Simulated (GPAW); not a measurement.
# Geometry or basis: what sets the conductance of ethene-1,2-dithiol between two Al chains, part 2 of 2

How well does ethene-1,2-dithiol between two Al chains conduct once its atoms have relaxed, and how much do cheaper levels lose?

GPAW 26.7.0; GPAW LCAO, PAW setups; relaxation of the junction within the symmetry of its start, lead ends held (the session's first sound run).

So far, transmission at the Fermi level (one spin): step 3 (GPAW, dzp, PBE, GPAW) 0.180; step 4 (basis szp(dzp), PBE, GPAW) 0.180; step 5 (basis sz(dzp), PBE, GPAW) 0.216; step 6 (revPBE) 0.173; step 7 (the structure as built: geometry = "as built", PBE, GPAW) 0.220. Also open channels of the lead at the Fermi level (one spin): 2 in steps 3, 4 and 7.

**9. Comparison (continued)**

Transmission, zone mean, sum over the listed spins against energy, zero at the Fermi level:

```tsv
energy (eV)	dzp	szp	sz	dzp-revPBE	asbuilt
-2.0000	2.4e-5	4.1e-5	5.0e-5	3.7e-6	0.00417
-1.7500	0.00891	0.00674	0.00625	0.0100	0.00400
-1.5000	0.0225	0.0112	3.7e-12	0.0219	0.00256
-1.2500	1.1e-9	3.6e-11	3.5e-13	8.2e-10	7.5e-11
-1.0000	4.9e-12	1.8e-12	1.8e-13	4.2e-12	9.7e-13
-0.7500	1.7e-12	1.0e-12	2.9e-13	1.4e-12	3.1e-13
-0.5000	5.2e-12	4.6e-12	3.7e-12	4.2e-12	7.5e-13
-0.2500	1.02	0.982	0.915	1.02	0.0907
-0.2000	0.923	0.899	1.00	0.917	0.114
0.0000	0.180	0.180	0.216	0.173	0.220
0.2500	0.0742	0.0725	0.0765	0.0709	0.283
0.5000	0.0597	0.0616	0.0616	0.0569	0.338
0.7500	0.0723	0.0784	0.0763	0.0691	0.341
1.0000	0.107	0.125	0.112	0.102	0.250
1.2500	0.173	0.214	0.179	0.165	0.290
1.5000	0.266	0.338	0.272	0.254	0.349
1.7500	0.352	0.456	0.362	0.337	0.432
2.0000	0.385	0.517	0.424	0.367	0.543
```

**10. Density threshold 0.001, broadening 0.01, functional RPBE**

The Hamiltonian is taken from the last density. The density threshold is one of the tests that end the cycle; the energy must settle too, so a loose value may not be the test that decides. The broadening keeps the Green's functions finite; too large a value absorbs electrons where channels are open and leaks them where none are. The functional moves levels against the Fermi level.

This step: GPAW LCAO, PAW setups; Landauer transmission from Green's functions with principal layers (ASE), zero bias (GPAW 26.7.0).

Input file run.py:

```python
import json
import numpy as np
from ase import Atoms
from ase.transport.calculators import TransportCalculator
from gpaw import GPAW, FermiDirac
from gpaw.lcao.tools import get_lcao_hamiltonian
from scipy.linalg import eigh

# The junction with lead layers at both ends, along the third cell vector
device = Atoms(
    ['Al', 'Al', 'Al', 'Al', 'Al', 'Al', 'Al', 'S', 'H', 'C', 'C', 'H', 'S', 'Al', 'Al', 'Al', 'Al', 'Al', 'Al', 'Al'],
    positions=[
        [4.66796, 4.50000, 1.20000],
        [4.66796, 4.50000, 3.60000],
        [4.66796, 4.50000, 6.00000],
        [4.66796, 4.50000, 8.40000],
        [4.66796, 4.50000, 10.80000],
        [4.66796, 4.50000, 13.20000],
        [5.64834, 4.50000, 15.64902],
        [3.71786, 4.50000, 16.86358],
        [6.20801, 4.50000, 18.63703],
        [4.06596, 4.50000, 18.60358],
        [5.26995, 4.50000, 19.23851],
        [3.12790, 4.50000, 19.20507],
        [5.61806, 4.50000, 20.97851],
        [3.68758, 4.50000, 22.19307],
        [4.66796, 4.50000, 24.64209],
        [4.66796, 4.50000, 27.04209],
        [4.66796, 4.50000, 29.44209],
        [4.66796, 4.50000, 31.84209],
        [4.66796, 4.50000, 34.24209],
        [4.66796, 4.50000, 36.64209]],
    cell=[[9.33592, 0.0, 0.0], [0.0, 9.0, 0.0], [0.0, 0.0, 37.84209]],
    pbc=True)

# One principal layer of the lead: the first 4 atoms of the device
lead = Atoms(
    ['Al', 'Al', 'Al', 'Al'],
    positions=[
        [4.66796, 4.50000, 1.20000],
        [4.66796, 4.50000, 3.60000],
        [4.66796, 4.50000, 6.00000],
        [4.66796, 4.50000, 8.40000]],
    cell=[[9.33592, 0.0, 0.0], [0.0, 9.0, 0.0], [0.0, 0.0, 9.6]],
    pbc=True)

settings = dict(mode='lcao', basis='dzp', xc='RPBE', h=0.2,
                occupations=FermiDirac(0.1), maxiter=250,
                mixer=dict(beta=0.1, nmaxold=8, weight=100.0),
                convergence=dict(density=0.001))
energies = np.arange(-2, 2 + 1e-9, 0.025)
eta = 0.01
n1, n2 = 1, 1
# k and -k transmit alike, so half of the mesh across the current serves
mesh = [(i, j) for i in range(n1) for j in range(n2) if (i, j) <= (-i % n1, -j % n2)]
weights = np.array([1 if (i, j) == (-i % n1, -j % n2) else 2 for i, j in mesh]) / (n1 * n2)

# [... helper functions left out ...]
fermi_lead = ground_state(lead, (1, 1, 12), 'lead.txt')
fermi_device = ground_state(device, (1, 1, 2), 'device.txt')
# [... loop over the mesh left out, but for ...]
        # Shift the lead onto the potential of the device's first layer
        shift = ((H[:, 0, 0] - H0[:, 0, 0]) / S0[0, 0]).real.mean()
# [...]
kT = 8.617333e-5 * 300
bias = [0.1, 0.2, 0.5, 1.0, 1.5, 2.0]
# [... integrals and printing left out ...]
```

Launch:

```bash
$ OMP_NUM_THREADS=1 OPENBLAS_NUM_THREADS=1 python run.py
```

The job ended after 95 s (1 thread of Intel Xeon Platinum 8488C (Sapphire Rapids), shared host; peak memory 1.3 GiB).

The run finished with changed settings (conv = 0.001, eta = 0.01 and xc = "RPBE"); it serves as a test.

Side by side:

```tsv
quantity	this run	sound run	difference
conductance (G₀)	0.13150	0.18928	-0.0578
thermopower (μV/K)	35.546	41.641	-6.10
largest coupling past the next principal layer (eV)	2.026e-15	1.256e-15	7.7e-16
largest misfit of the first principal layer (eV)	0.065624	0.065932	-3.1e-4
shift that aligns the lead (eV)	0.013750	0.014698	-9.5e-4
transmission at the Fermi level (one spin)	0.12619	0.17966	-0.0535
```

One result that differs is the conductance, 0.131 G₀ against 0.189 G₀.

**11. Outcome**

| Property | Result |
| --- | --- |
| conductance | 0.189 G₀ |
| transmission at the Fermi level, mean of the spins | 0.180 |
| thermopower | 41.6 μV/K |
| open channels of the lead there | 2 |

In the dzp basis the junction conducts 0.189 G₀ at 300 K, with T = 0.180 a spin at the Fermi level; the szp basis reaches that conductance within 10 %. Relaxation moved atoms by up to 0.98 Å and took the conductance from 0.218 to 0.189 G₀, as a ratio a smaller change than the step from dzp to the minimal basis. The scatterer reflects about 91 % of the incoming channels at the Fermi level. At the Fermi level two eigenchannels carry the current (0.12 and 0.060). The positive thermopower says that the thermally weighted transmission is larger below the Fermi level, as for hole-like transport. Measured against the first run (dzp), the nearest curve is that of dzp-revPBE (r.m.s. 0.010) and the farthest that of asbuilt (0.20). Over the compared runs wall time goes from 70 s (sz) to 103 s (asbuilt), on a shared host. The leads kept an estimated spacing and the cell its length, so the junction may be under some tension or compression. The geometry comes from the orbital basis, which tends to overbind, and kept the symmetry of the start, so a structure of lower symmetry may lie lower. Semilocal functionals put molecular levels too near the Fermi level, so such conductances usually come out too high, and chain electrodes have a sharper density of states than real ones. Energies count from the junction cell's Fermi level; in the run with T = 0.180 there, the aligned lead's own level lies at 0.015 eV, where T interpolates to 0.168; the finite cell leaves the answer open by at least that much. An evenly spaced straight chain is an idealisation: free chains tend to dimerise, zigzag or, where a band edge lies near the Fermi level, turn magnetic. The currents use the zero-bias T(E) throughout, which holds only while the bias is small against the distance to the nearest feature.

[Logs are printed without paths, hosts, clocks, repeated set-up lines and the standing remarks that a program may print on its own settings, such as how far it seeks lower states.]

[Hosts, paths, dates, database ids (printed as entryN), source tags and the programs' standing remarks are cut or masked in the printed files.]
